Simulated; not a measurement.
# Electron–phonon scattering in Ti (P6_3/mmc), part 3 of 4

Question: is the lattice of Ti (P6_3/mmc) stable, and if so, what are its coupling constant and resistivity?

DFT PBE, scalar-relativistic, plane waves, PAW.

So far, coupling constant λ: step 5 (resistivity: q 2×2×1, k 6×6×4, scattering 12×12×8) 0.558. Also log mean phonon energy ħω_log (meV): step 5 16.0. The relaxed cell has a = 2.938, c = 4.653 Å (conventional setting).

**6. Resistivity: q 3×3×2, k 9×9×6, scattering 12×12×8**

The next rung changes the q mesh, which sets the reach of the force constants and couplings; the k mesh of the density and its response; the phonon self-energy between the q points, now taken in.

Input file input.yaml:

```yaml
crystal:
  lattice:
    - [2.9378679815, 0.0, 0.0]
    - [-1.4689339908, 2.544268305, 0.0]
    - [0.0, 0.0, 4.6526365682]
  atoms:
    - { symbol: Ti, position: [0.3333333333, 0.6666666667, 0.25] }
    - { symbol: Ti, position: [0.6666666667, 0.3333333333, 0.75] }
kpoints:
  mp_grid: { grid: [9, 9, 6] }
hamiltonian:
  xc: pbe
scf:
  occupations: { method: methfessel_paxton, width: 0.2 }
output:
  eigenvalues: true
phonons:
  method: dfpt
  qmesh: [3, 3, 2]
  temperatures: { t_max: 1000, t_step: 50 }
  qpath:
    path:
      - [[0.0, 0.0, 0.0], [0.5, 0.0, 0.0], [0.33333333, 0.33333333, 0.0], [0.0, 0.0, 0.0], [0.0, 0.0, 0.5], [0.5, 0.0, 0.5], [0.33333333, 0.33333333, 0.5], [0.0, 0.0, 0.5]]
      - [[0.5, 0.0, 0.5], [0.5, 0.0, 0.0]]
      - [[0.33333333, 0.33333333, 0.5], [0.33333333, 0.33333333, 0.0]]
    npoints: 10
  electrical_resistivity:
    mesh: [12, 12, 8]
    temperatures: [20.0, 50.0, 80.0, 100.0, 150.0, 200.0, 273.0, 300.0, 400.0, 500.0, 600.0, 800.0]
  superconductivity: { mesh: [12, 12, 8] }
```

Run with:

```bash
$ dft run input.yaml --threads 4 --pin off --max-ram 10240MiB --backend cpu --events-out ev --progress --plain --runs-dir out
```

Numbers of over 12 decimals in the logs are rounded to 6 here.

The program printed:

```text
[...]
Crystal: 2 atoms, lattice volume = 34.777 Å³
Basis set: ecut = 420 eV, 687 PW (Γ), exchange–correlation on 40×40×64 points (8 copies of the dense FFT grid, shifted against one another)
Bands: 16, of which v1, the nominal top of the filled ones, is band 12 counted from 1 (11 counted from 0)
Symmetry: 24 space group operations
k-points: 48 of 486
[...]
gaps at the Fermi level over the full bandwidth under μ* = 0.1, 0.917 K: 0.304 to 0.739 meV
[...]
not converged in the mesh (λ, the transition temperature): between neighbouring meshes, the two finest first, λ moves by 17.10 % and the anisotropic transition temperature over the full bandwidth at μ* = 0.13 by 62.39 %; converged means that the two finest part by at most 2.00 % and 5.00 %
  vibrations of 18 cells: unjudged by the run; compare a larger repeat
[...]
[key lines of the parts left out:]
SCF converged after 7 iterations
Free energy (F): -4999.335327 eV
Fermi energy:    13.356351 eV
```

It took 3.4 min on 4 threads of Intel Xeon Platinum 8375C at 2.90GHz (Ice Lake), shared host; peak memory 2.1 GiB.

This step gave:

| Property | Result |
| --- | --- |
| zero point energy | 0.06888 eV/cell |
| highest frequency, solved or plainly interpolated | 286.8 cm⁻¹ |
| Debye temperature (second moment) | 360 K |
| resistivity at 300 K | 48.67 μΩ cm, mean of the axes |
| coupling constant λ | 0.571 |
| density of states at the Fermi level | 0.9069 states/eV a spin and cell |
| log mean phonon energy ħω_log | 15.88 meV |
| transport coupling constant λ_tr | 0.6144, 0.6144, 0.6634 (xx, yy, zz) |
| Drude plasma energy | 3.893, 3.893, 3.786 eV (xx, yy, zz) |
| resistivity times mean free path | 12.15, 12.15, 10.41 × 10⁻¹⁶ Ω m² (xx, yy, zz) |
| second-moment phonon energy ħω₂ | 19.41 meV |
| coupling λ by branch | 0.193, 0.135, 0.0599, 0.0675, 0.0571, 0.0591 (branches by rank of frequency) |

Resistivity, by row:

| T (K) | ρ_xx (μΩ cm) | ρ_yy | ρ_zz | ρ by Ziman's lowest order, mean | ρ by relaxation times, mean | within 2 % of the coarser mesh |
| --- | --- | --- | --- | --- | --- | --- |
| 20 | 0.05658 | 0.05658 | 0.03523 | 0.2371 | 0.06105 | no |
| 50 | 2.149 | 2.149 | 1.942 | 3.266 | 1.945 | no |
| 80 | 6.93 | 6.93 | 7.093 | 8.485 | 6.34 | no |
| 100 | 10.67 | 10.67 | 11.24 | 12.36 | 9.825 | no |
| 150 | 20.21 | 20.21 | 21.77 | 22.23 | 18.77 | no |
| 200 | 29.47 | 29.47 | 31.88 | 32.02 | 27.46 | no |
| 273 | 42.61 | 42.61 | 46.04 | 46.3 | 39.75 | no |
| 300 | 47.42 | 47.42 | 51.17 | 51.65 | 44.23 | no |
| 400 | 65.24 | 65.24 | 69.91 | 72.05 | 60.75 | no |
| 500 | 83.21 | 83.21 | 88.43 | 93.47 | 77.26 | no |
| 600 | 101.4 | 101.4 | 106.8 | 115.8 | 93.86 | no |
| 800 | 138 | 138 | 143.4 | 162 | 127.2 | no |

The run reports squared frequencies that differ by up to 56 % between the solve mesh and the fine mesh. By its own test the run is not converged in the mesh. λ = 0.571 and 48.7 μΩ cm at 300 K, against 0.558 and 44.3 in the run with q 2×2×1, k 6×6×4, scattering 12×12×8 (+2.3 % and +9.8 %). The run's own test puts 23 % between its two finest meshes on the component of the resistivity at 300 K that moves most, more than that change; on the next coarser mesh the mean ρ changes by +13.3 % between the two runs, against +9.8 % on the finest. By the run's own test λ moves by 17 % between its two finest scattering meshes.

**7. Coupling and resistivity: q 3×3×2, k 12×12×6, scattering 18×18×8**

The next rung changes the k mesh of the density and its response; the scattering mesh, which samples the Fermi surface.

input.yaml, as its differences from that of step 6:

```diff
@@ -9,3 +9,3 @@
 kpoints:
-  mp_grid: { grid: [9, 9, 6] }
+  mp_grid: { grid: [12, 12, 6] }
 hamiltonian:
@@ -27,4 +27,4 @@
   electrical_resistivity:
-    mesh: [12, 12, 8]
+    mesh: [18, 18, 8]
     temperatures: [20.0, 50.0, 80.0, 100.0, 150.0, 200.0, 273.0, 300.0, 400.0, 500.0, 600.0, 800.0]
-  superconductivity: { mesh: [12, 12, 8] }
+  superconductivity: { mesh: [18, 18, 8] }
```

The program printed:

```text
[...]
Crystal: 2 atoms, lattice volume = 34.777 Å³
Basis set: ecut = 420 eV, 687 PW (Γ), exchange–correlation on 40×40×64 points (8 copies of the dense FFT grid, shifted against one another)
Bands: 16, of which v1, the nominal top of the filled ones, is band 12 counted from 1 (11 counted from 0)
Symmetry: 24 space group operations
k-points: 76 of 864
[...]
0.13      2.283         2.337         1.999         2.003         2.314         2.336          2.327
      0.14      1.958         2.002         1.689         1.696         2.006         2.028          2.017
      0.16      1.389         1.418         1.166         1.178         1.481         1.504          1.491
      0.20      0.577         0.587         0.468         0.486         0.756         0.780          0.764
[...]
vibrations of 18 cells: unjudged by the run; compare a larger repeat
[...]
[key lines of the parts left out:]
SCF converged after 7 iterations
Free energy (F): -4999.331212 eV
Fermi energy:    13.384227 eV
```

Wall time 5.3 min (4 threads); peak memory 2.2 GiB; 19 min of CPU time.

Numbers from this step:

| Item | Value |
| --- | --- |
| zero point energy | 0.06685 eV/cell |
| highest frequency, solved or plainly interpolated | 281.6 cm⁻¹ |
| Debye temperature (second moment) | 351 K |
| resistivity at 300 K | 48.39 μΩ cm, mean of the axes |
| coupling constant λ | 0.5587 |
| density of states at the Fermi level | 0.9019 states/eV a spin and cell |
| log mean phonon energy ħω_log | 16.15 meV |
| transport coupling constant λ_tr | 0.605, 0.605, 0.6482 (xx, yy, zz) |
| Drude plasma energy | 3.803, 3.803, 3.797 eV (xx, yy, zz) |
| resistivity times mean free path | 12.47, 12.47, 10.52 × 10⁻¹⁶ Ω m² (xx, yy, zz) |
| second-moment phonon energy ħω₂ | 19.57 meV |
| coupling λ by branch | 0.185, 0.13, 0.0591, 0.0656, 0.0597, 0.0593 (branches by rank of frequency) |

Solved on the 3×3×2 mesh alone; all other wavevectors are interpolated. Phonon branches along the path, in cm⁻¹:

| point | branch 1 | branch 2 | branch 3 | branch 4 | branch 5 | branch 6 |
| --- | --- | --- | --- | --- | --- | --- |
| Γ | 0 | 0 | 0 | 129 | 129 | 179 |
| halfway | 79 | 82 | 162 | 191 | 197 | 218 |
| M | 99 | 135 | 199 | 234 | 246 | 257 |
| halfway | 138 | 147 | 193 | 209 | 244 | 269 |
| K | 173 | 173 | 190 | 190 | 221 | 282 |
| halfway | 95 | 119 | 148 | 199 | 220 | 226 |
| Γ | 0 | 0 | 0 | 129 | 129 | 179 |
| halfway | 49 | 49 | 118 | 119 | 119 | 191 |
| A | 91 | 91 | 91 | 91 | 186 | 186 |
| halfway | 149 | 149 | 152 | 152 | 229 | 229 |
| L | 166 | 166 | 178 | 178 | 272 | 272 |
| halfway | 93 | 93 | 226 | 226 | 267 | 267 |
| H | 21 | 21 | 249 | 249 | 260 | 260 |
| halfway | 120 | 120 | 192 | 192 | 236 | 236 |
| A | 91 | 91 | 91 | 91 | 186 | 186 |
| jump to L | 166 | 166 | 178 | 178 | 272 | 272 |
| halfway | 126 | 157 | 186 | 218 | 258 | 261 |
| M | 99 | 135 | 199 | 234 | 246 | 257 |
| jump to H | 21 | 21 | 249 | 249 | 260 | 260 |
| halfway | 108 | 108 | 229 | 235 | 235 | 272 |
| K | 173 | 173 | 190 | 190 | 221 | 282 |

The phonon branches as a text plot (rows in cm⁻¹):

```
    276 |          *****                  **                   **
    264 |         *     *                *  ******       **  **
    252 |     *****                     *      *  *        ***
    241 |    *  *  *   ***             *      * ** *        ***
    229 |      ***  * *               *      *             ** **
    217 |     *   *  *                      *     * *     *    **
    205 |    ***   *     **          *               *   *
    194 |  ***  ****** ** **    *** *      *       *  **   **   *
    182 |**         * **   *****  **      *             ***
    170 |  **       ** **  *            ***         *           *
    158 | **        * * **  *    *     **                **
    147 | *       **   *    *         *    *         *   * *
    135 |*  *   **      **   *                              *  *
    123 |      *  *       *   ***    *             ****   *
    111 |     *          *       *  *       *     *   *    *
    100 |  * * ***        **      **                   *    *
     88 |    **                   *                     *     *
     76 |                 ***                *
     65 | * *                    *               *
     53 |  *               **  **                            *
     41 | *                 **                * *
     29 |**
     18 |*                   * *               *
      6 |                     *
         Γ      M    K        Γ   A       L    H       A|L M|H  K
```

The run reports squared frequencies that differ by up to 67 % between the solve mesh and the fine mesh. By its own test the run is not converged in the mesh. λ = 0.559 and 48.4 μΩ cm at 300 K, against 0.571 and 48.7 in the run with q 3×3×2, k 9×9×6, scattering 12×12×8 (-2.2 % and -0.6 %). By the run's own test λ moves by 15 % between its two finest scattering meshes.

**8. All levels side by side**

Times are for 4 threads of Intel Xeon Platinum 8375C at 2.90GHz (Ice Lake), shared host. Results by setting:

| no. | run | resistivity at 300 K (μΩ cm, mean of the axes) | coupling constant λ | log mean phonon energy ħω_log (meV) | time | memory (GiB) |
| --- | --- | --- | --- | --- | --- | --- |
| 1 | q 2×2×1, k 6×6×4, scattering 12×12×8 | 44.31 | 0.558 | 15.97 | 84 s | 0.88 |
| 2 | q 3×3×2, k 9×9×6, scattering 12×12×8 | 48.67 | 0.571 | 15.88 | 3.4 min | 2.1 |
| 3 | q 3×3×2, k 12×12×6, scattering 18×18×8 | 48.39 | 0.5587 | 16.15 | 5.3 min | 2.2 |

The runs together, line α²F. Eliashberg function α²F, α²F against phonon energy; read off at these points:

| phonon energy (meV) | q 2×2×1, k 6×6×4, scattering 12×12×8 | q 3×3×2, k 9×9×6, scattering 12×12×8 | q 3×3×2, k 12×12×6, scattering 18×18×8 |
| --- | --- | --- | --- |
| 1.0 | 2.3e-4 | 0 | 0 |
| 2.0 | 0.00380 | 1.0e-4 | 1.8e-4 |
| 3.0 | 0.0139 | 5.9e-4 | 0.00122 |
| 4.0 | 0.0196 | 0.00226 | 0.00345 |
| 5.0 | 0.0239 | 0.00841 | 0.00849 |
| 6.0 | 0.0300 | 0.0266 | 0.0286 |
| 7.0 | 0.0346 | 0.0511 | 0.0532 |
| 8.0 | 0.0413 | 0.0680 | 0.0745 |
| 9.0 | 0.0567 | 0.0970 | 0.0853 |
| 10.0 | 0.0847 | 0.109 | 0.0996 |
| 11.0 | 0.106 | 0.126 | 0.116 |
| 12.0 | 0.118 | 0.150 | 0.143 |
| 13.0 | 0.148 | 0.252 | 0.237 |
| 13.8 | 0.149 | 0.401 | 0.395 |
| 14.0 | 0.151 | 0.381 | 0.372 |
| 15.0 | 0.164 | 0.244 | 0.235 |
| 16.0 | 0.185 | 0.188 | 0.191 |
| 17.0 | 0.187 | 0.179 | 0.174 |
| 18.0 | 0.191 | 0.165 | 0.153 |
| 19.0 | 0.203 | 0.159 | 0.144 |
| 20.0 | 0.229 | 0.148 | 0.134 |
| 20.3 | 0.238 | 0.133 | 0.136 |
| 21.0 | 0.207 | 0.112 | 0.114 |
| 22.0 | 0.189 | 0.230 | 0.299 |
| 23.0 | 0.359 | 0.268 | 0.253 |
| 24.0 | 0.392 | 0.303 | 0.314 |
| 25.0 | 0.545 | 0.258 | 0.254 |
| 25.4 | 0.582 | 0.234 | 0.229 |
| 25.8 | 0.564 | 0.218 | 0.209 |
| 26.0 | 0.448 | 0.213 | 0.204 |
| 27.0 | 0.357 | 0.230 | 0.221 |
| 27.5 | 0.573 | 0.254 | 0.246 |
| 28.0 | 0.389 | 0.194 | 0.209 |
| 29.0 | 0.197 | 0.394 | 0.358 |
| 30.0 | 0.0420 | 0.229 | 0.241 |

(Continued in part 4 of 4.)

[Logs are printed without paths, hosts, clocks, repeated set-up lines and the standing remarks that a program may print on its own settings, such as how far it seeks lower states.]

[Hosts, paths, dates, database ids (printed as entryN), source tags and the programs' standing remarks are cut or masked in the printed files.]
